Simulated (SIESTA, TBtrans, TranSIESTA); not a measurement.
# Green-function transport: 5 layers of Ir in Fe(110), on the host's in-plane sites, part 2 of 4

How much does the conductance of 5 layers of Ir in Fe(110), on the host's in-plane sites change when one lead's moments are turned? The current runs along the third cell vector; the first and last atoms are layers of the leads.

SIESTA 5.4.2, TranSIESTA 5.4.2 and TBtrans 5.4.2; PBE, numerical atomic orbitals (SZP), PseudoDojo norm-conserving files converted to PSML; Green functions with half-infinite leads (the session's first sound run).

So far. Step 2 (The electrode): SIESTA lists orbital radii in bohr. The longest on the lead's atoms, 6.58 bohr, is 3.48 Å, so two such orbitals overlap up to 6.96 Å; the nearest atoms of layers two apart are 10.11 Å apart. The projectors of the pseudopotentials let the Hamiltonian reach a little farther than the overlap.

### Step 3. Self-consistent junction, 0 V, case parallel

This step: PBE, numerical atomic orbitals (SZP), PseudoDojo norm-conserving files converted to PSML; open system by non-equilibrium Green functions (TranSIESTA 5.4.2).

The scattering region is made self-consistent with the leads attached; the density comes from a contour in the complex plane, and the charge is free to flow in or out.

The input, DEV.fdf:

```
SystemLabel DEV
NumberOfAtoms 18
NumberOfSpecies 2
%block ChemicalSpeciesLabel
  1 26 Fe
  2 77 Ir
%endblock ChemicalSpeciesLabel
LatticeConstant 1.0 Ang
%block LatticeVectors
  2.830000 0.000000 0.000000
  1.415000 2.001112 0.000000
  0.000000 0.000000 38.807831
%endblock LatticeVectors
AtomicCoordinatesFormat Ang
%block AtomicCoordinatesAndAtomicSpecies
  0.000000 0.000000 1.000556 1
  1.415000 0.000000 3.001668 1
  0.000000 0.000000 5.002780 1
  1.415000 0.000000 7.003893 1
  0.000000 0.000000 9.005005 1
  1.415000 0.000000 11.006117 1
  0.000000 0.000000 13.286010 2
  1.415000 0.000000 15.844685 2
  0.000000 0.000000 18.403359 2
  1.415000 0.000000 20.962034 2
  0.000000 0.000000 23.520708 2
  1.415000 0.000000 25.800601 1
  0.000000 0.000000 27.801714 1
  1.415000 0.000000 29.802826 1
  0.000000 0.000000 31.803938 1
  1.415000 0.000000 33.805050 1
  0.000000 0.000000 35.806162 1
  1.415000 0.000000 37.807275 1
%endblock AtomicCoordinatesAndAtomicSpecies
%block DM.InitSpin
  1 2.50
  2 2.50
  3 2.50
  4 2.50
  5 2.50
  6 2.50
  12 2.50
  13 2.50
  14 2.50
  15 2.50
  16 2.50
  17 2.50
  18 2.50
%endblock DM.InitSpin
XC.Functional GGA
XC.Authors PBE
PAO.BasisSize SZP
PAO.EnergyShift 0.01 Ry
PAO.SplitNorm 0.15
Mesh.Cutoff 300 Ry
ElectronicTemperature 300 K
Spin polarized
MaxSCFIterations 200
SCF.MustConverge true
SCF.DM.Tolerance 0.002
SCF.H.Tolerance 0.03 eV
TS.SCF.DM.Tolerance 0.0001
TS.SCF.H.Tolerance 2.205e-04 Ry
SCF.Mixer.Method Pulay
SCF.Mixer.Weight 0.05
SCF.Mixer.History 10
WriteMullikenPop 1
%block kgrid.MonkhorstPack
  10 0 0 0.0
  0 10 0 0.0
  0 0 2 0.0
%endblock kgrid.MonkhorstPack
%block TS.Elecs
  Left
  Right
%endblock TS.Elecs
%block TS.Elec.Left
  HS ELEC.TSHS
  DM-init bulk
  chemical-potential Left
  semi-inf-direction -A3
  electrode-position 1
  bulk true
  Eta 0.0001 eV
  Out-of-core true
  tbt.Out-of-core false
%endblock TS.Elec.Left
%block TS.Elec.Right
  HS ELEC.TSHS
  DM-init bulk
  chemical-potential Right
  semi-inf-direction +A3
  electrode-position end -1
  bulk true
  Eta 0.0001 eV
  Out-of-core true
  tbt.Out-of-core false
%endblock TS.Elec.Right
%block TS.ChemPots
  Left
  Right
%endblock TS.ChemPots
%block TS.ChemPot.Left
  mu V/2
  contour.eq
    begin
      C-Left
      T-Left
    end
%endblock TS.ChemPot.Left
%block TS.Contour.C-Left
  part circle
  from -120.0 eV + V/2 to -10 kT + V/2
  points 40
  method g-legendre
%endblock TS.Contour.C-Left
%block TS.Contour.T-Left
  part tail
  from prev to inf
  points 10
  method g-fermi
%endblock TS.Contour.T-Left
%block TS.ChemPot.Right
  mu -V/2
  contour.eq
    begin
      C-Right
      T-Right
    end
%endblock TS.ChemPot.Right
%block TS.Contour.C-Right
  part circle
  from -120.0 eV - V/2 to -10 kT - V/2
  points 40
  method g-legendre
%endblock TS.Contour.C-Right
%block TS.Contour.T-Right
  part tail
  from prev to inf
  points 10
  method g-fermi
%endblock TS.Contour.T-Right
TS.Elecs.Neglect.Principal true
TS.Contours.Eq.Pole 2.5 eV
%block TS.Contours.nEq
  neq
%endblock TS.Contours.nEq
%block TS.Contour.nEq.neq
  part line
  from -|V|/2 - 5 kT to |V|/2 + 5 kT
  delta 0.02 eV
  method mid-rule
%endblock TS.Contour.nEq.neq
Diag.ParallelOverK true
SaveElectrostaticPotential true
DM.UseSaveDM true
SolutionMethod transiesta
TS.Voltage 0 eV
TS.SCF.dQ.Converge false
TS.Contours.nEq.Eta 0.005 eV
```

Started as:

```bash
$ OMP_NUM_THREADS=1 mpirun -n 4 siesta DEV.fdf > parallel.scf0.out
```

The log of the run:

```text
[set-up: chosen lines alone; mixer, timer, moment and ruler lines and repeats of a warning are left out throughout]
                           *  WELCOME TO SIESTA  *
reinit: Reading from file DEV.fdf
reinit: System Label: DEV
Semicore shell(s) with  8 electrons included in the valence for Fe
Semicore shell(s) with  8 electrons included in the valence for Ir
# WARNING: This information might be incomplete!
siesta: System type = bulk
initatomlists: Number of atoms, orbitals, and projectors:     18   234   394
redata: Spin configuration                          = collinear
redata: Mesh Cutoff                                 =   300.0000 Ry
redata: Max. number of SCF Iter                     =      200
Total number of electrons:   293.000000
siesta: k-grid: Number of k-points = 116
Electrode: Left has very few k-points in the semi-infinite direction, at least 20 is recommended.
ts: Voltage                                         =    0.0000 Volts
ts: Electronic temperature                          =  300.000000 K
ts: Solution method                                 =    BTD
ts:           >> Electrodes <<
ts: >> Left
ts:   Semi-infinite direction for electrode         = negative wrt. E3
ts:   Chemical shift                                =    0.000000 eV
ts:   Electronic temperature                        =  300.000000 K
ts:   Bulk H, S in electrode region                 =    T
ts: >> Right
ts:   Semi-infinite direction for electrode         = positive wrt. E3
ts:   Chemical shift                                =    0.000000 eV
ts:   Electronic temperature                        =  300.000000 K
ts:   Bulk H, S in electrode region                 =    T
ts:            >> Residual contour <<
ts:    Number of poles                              =   16
ts:          >> Equilibrium contour <<
 Left principal cell is perfect!
 Right principal cell is perfect!
Attempting to read DM, EDM from TSDE file... Failed...
Attempting to read DM from file... Failed...
transiesta: Initialization run using siesta
InitMesh: MESH = 30 x 24 x 432 = 311040
InitMesh: Mesh cutoff (required, used) =   300.000   342.476 Ry
[...]
iscf     Eharris(eV)        E_KS(eV)     FreeEng(eV)     dDmax    Ef(eV) dHmax(eV)
   scf:    1   -44392.940077   -54763.973070   -54764.013125  0.970320 -1.034727**********
   scf:    2   661534.571077   160074.025176   160074.012646 10.545655-22.944250**********
   scf:    3   -92830.901301   -38520.580380   -38520.618684  9.814456 -1.246024**********
   scf:    4   -55986.040903   -51888.119017   -51888.171869  1.757281 -3.710513**********
   scf:    5   -56784.762007   -54675.337647   -54675.396492  0.445216 -3.041511**********
   scf:    6   -60487.432900   -58064.111048   -58064.167655  0.300620 -2.867989941.759812
   scf:    7   -57887.914872   -57977.843162   -57977.899687  0.013889 -2.890124965.012747
   scf:    8   -57762.075094   -57871.330192   -57871.387140  0.012064 -2.916620995.947429
   scf:    9   -25435.326215   -51277.170902   -51277.214888  0.728812 -1.474843**********
   scf:   10   -58952.755479   -59926.549763   -59926.590846  0.504624 -2.958283115.544160
   scf:   11   -36903.217926   -51940.073165   -51940.131642  0.367279 -3.679195**********
   scf:   12   -52038.718958   -52040.559035   -52040.621140  0.133187 -3.830432**********
[... 52 further cycles ...]
ts-scf:   19   -71046.892635   -71046.896801   -71046.896801  0.000170 -4.716157  0.009231
ts-q:         D        E1        C1        E2        C2         dQ    Qup-Qdn
ts-q:   164.798    63.783     0.208    63.783     0.212  0.700E-04  0.293E+02
ts-scf:   20   -71046.902004   -71046.899360   -71046.899360  0.000025 -4.716157  0.015197
ts-q:   164.798    63.783     0.208    63.783     0.211 -0.679E-04  0.293E+02
ts-scf:   21   -71046.874984   -71046.887272   -71046.887272  0.001802 -4.716157  0.012261
ts-q:   164.798    63.783     0.208    63.783     0.211  0.306E-04  0.293E+02
ts-scf:   22   -71046.889812   -71046.888460   -71046.888460  0.000560 -4.716157  0.012114
ts-q:   164.798    63.783     0.208    63.783     0.211  0.394E-04  0.293E+02
ts-scf:   23   -71046.885016   -71046.886729   -71046.886729  0.000565 -4.716157  0.009693
ts-q:   164.798    63.783     0.208    63.783     0.211 -0.564E-04  0.293E+02
ts-scf:   24   -71046.881792   -71046.884336   -71046.884336  0.000937 -4.716157  0.006345
ts-q:   164.798    63.783     0.208    63.783     0.211  0.874E-05  0.293E+02
ts-scf:   25   -71046.889991   -71046.887109   -71046.887109  0.000475 -4.716157  0.002977
ts-q:   164.799    63.783     0.208    63.783     0.211  0.436E-04  0.293E+02
ts-scf:   26   -71046.893858   -71046.890449   -71046.890449  0.001124 -4.716157  0.004640
ts-q:   164.799    63.783     0.208    63.783     0.211  0.518E-04  0.293E+02
ts-scf:   27   -71046.890825   -71046.890630   -71046.890630  0.000274 -4.716157  0.003792
ts-q:   164.799    63.783     0.207    63.783     0.211  0.612E-04  0.293E+02
ts-scf:   28   -71046.893688   -71046.892148   -71046.892148  0.000871 -4.716157  0.002492
ts-q:   164.799    63.783     0.207    63.783     0.211  0.765E-05  0.293E+02
ts-scf:   29   -71046.890388   -71046.891309   -71046.891309  0.000681 -4.716157  0.003065
ts-q:   164.799    63.783     0.207    63.783     0.211  0.144E-04  0.293E+02
ts-scf:   30   -71046.891560   -71046.891429   -71046.891429  0.000038 -4.716157  0.001984
SCF Convergence by DM+H criterion
max |DM_out - DM_in|         :     0.0000378943
max |H_out - H_in|      (eV) :     0.0019835743
     Q(TS) - Q(dev)          :     0.0000144071
SCF cycle converged after 30 iterations
[...]
siesta: E_KS(eV) =           -59971.0468
[...]
Max    1.261199    constrained
[...]
Max    1.261199    constrained
[...]
transiesta: Charge distribution, target =    293.00000
Total charge                  [Q]  :    161.15346    131.84656    293.00001
Device                        [D]  :     88.48304     76.31615
Left                          [E1] :    36.16218     27.62045
Left                 / device [C1] :     0.11603      0.09120
Right                         [E2] :    36.16218     27.62045
Right                / device [C2] :     0.11594      0.09502
Other                         [O]  :      0.11409      0.10329
Excess charge                [dQ]  :  1.44071E-05
[...]
siesta: Final energy (eV):
siesta:  Band Struct. =  -10577.658853
siesta:       Kinetic =   24969.251773
siesta:       Hartree =   19475.438192
siesta:         Edftu =       0.000000
siesta:       Eso     =       0.000000
siesta:    Ext. field =       0.000000
siesta:         Exch. =   -8766.964015
siesta:         Corr. =    -527.790762
siesta:     Bulk bias =       0.000000
siesta:   Exch.-corr. =   -9294.754777
siesta:  Ion-electron =  -66023.633854
siesta:       Ion-ion =  -29097.348169
siesta:       Ekinion =       0.000000
siesta: D3 dispersion =       0.000000
siesta:         Total =  -59971.046835
ts:         E-dN  =       0.000000
ts:     Band Stru =   -5897.157996
ts:       Kinetic =   12347.289770
ts:      Ion-elec =  -64477.516445
ts:         Total =  -71046.891429
siesta:         Fermi =      -4.716157
siesta: Atomic forces (eV/Ang):
siesta:      1    0.000000    0.000000   -0.004848
siesta:      2    0.000000   -0.000000    0.000795
siesta:      3   -0.000000   -0.000000   -0.059392
siesta:      4    0.000000   -0.000000    0.092676
siesta:      5    0.000000    0.000000   -0.053583
siesta:      6    0.000000    0.000000    1.261199
siesta:      7   -0.000000   -0.000000    0.086357
siesta:      8    0.000000   -0.000000    0.298171
siesta:      9    0.000000   -0.000000    0.001251
siesta:     10    0.000000   -0.000000   -0.293660
siesta:     11   -0.000000   -0.000000   -0.091041
siesta:     12    0.000000    0.000000   -1.258282
siesta:     13   -0.000000   -0.000000    0.034742
siesta:     14    0.000000    0.000000    0.018287
siesta:     15    0.000000   -0.000000   -0.053147
siesta:     16   -0.000000   -0.000000    0.016126
siesta:     17    0.000000   -0.000000    0.000050
siesta:     18   -0.000000   -0.000000    0.004775
siesta: ----------------------------------------
siesta:    Tot   -0.000000   -0.000000    0.000476
[...]
WARNING: BASIS_ENTHALPY and BASIS_HARRIS_ENTHALPY files are deprecated. They will be removed in future releases.
[...]
Mulliken Atomic Populations:
Atom #   charge [q] valence [e]      Sz [e]  Species
     1    -0.000000   16.000000    2.138132  Fe
     2    -0.000002   16.000002    2.138131  Fe
     3    -0.000306   16.000306    2.137775  Fe
     4     0.005381   15.994619    2.145508  Fe
     5    -0.043037   16.043037    2.240503  Fe
     6    -0.082040   16.082040    2.671557  Fe
     7     0.084420   16.915580    0.174210  Ir
     8     0.032849   16.967151   -0.060921  Ir
     9     0.005476   16.994524   -0.001857  Ir
    10     0.032883   16.967117   -0.061183  Ir
    11     0.084610   16.915390    0.174020  Ir
    12    -0.081201   16.081201    2.670618  Fe
    13    -0.030003   16.030003    2.217541  Fe
    14    -0.012252   16.012252    2.165279  Fe
    15     0.003490   15.996510    2.143306  Fe
    16    -0.000283   16.000283    2.138016  Fe
    17    -0.000001   16.000001    2.138132  Fe
    18     0.000000   16.000000    2.138132  Fe
-------------------------------------------
 Total    -0.000014               29.306898
[...]
Job completed
Job completed
```

The job ended after 5.8 min (4 MPI ranks of Intel Xeon at 2.60GHz (Ice Lake), shared host; peak memory 0.99 GiB).

Numbers from this step:

| Item | Value |
| --- | --- |
| orbitals | 234 |
| excess charge of the open region | 1.44e-5 e |

Mulliken moment by atom:

```
atom  Mulliken moment (μB)
 Fe1                  2.14
 Fe2                  2.14
 Fe3                  2.14
 Fe4                  2.15
 Fe5                  2.24
 Fe6                  2.67
 Ir7                  0.17
 Ir8                 -0.06
 Ir9                  0.00
Ir10                 -0.06
Ir11                  0.17
Fe12                  2.67
Fe13                  2.22
Fe14                  2.17
Fe15                  2.14
Fe16                  2.14
Fe17                  2.14
Fe18                  2.14
```

The open region is not held to a fixed charge; it ends 1.4e-5 electron over neutrality, which is small. The largest force on an atom between the electrode layers and over 3 Å from them is 1.3 eV/Å, so this geometry lies well off its minimum at this level.

(Continued in part 3 of 4.)

[Logs are printed without paths, hosts, clocks, repeated set-up lines and the standing remarks that a program may print on its own settings, such as how far it seeks lower states.]

[Hosts, paths, dates, database ids (printed as entryN), source tags and the programs' standing remarks are cut or masked in the printed files.]

[The hand estimate by Mott's formula is printed only where it lies within 25 % of the full integral.]
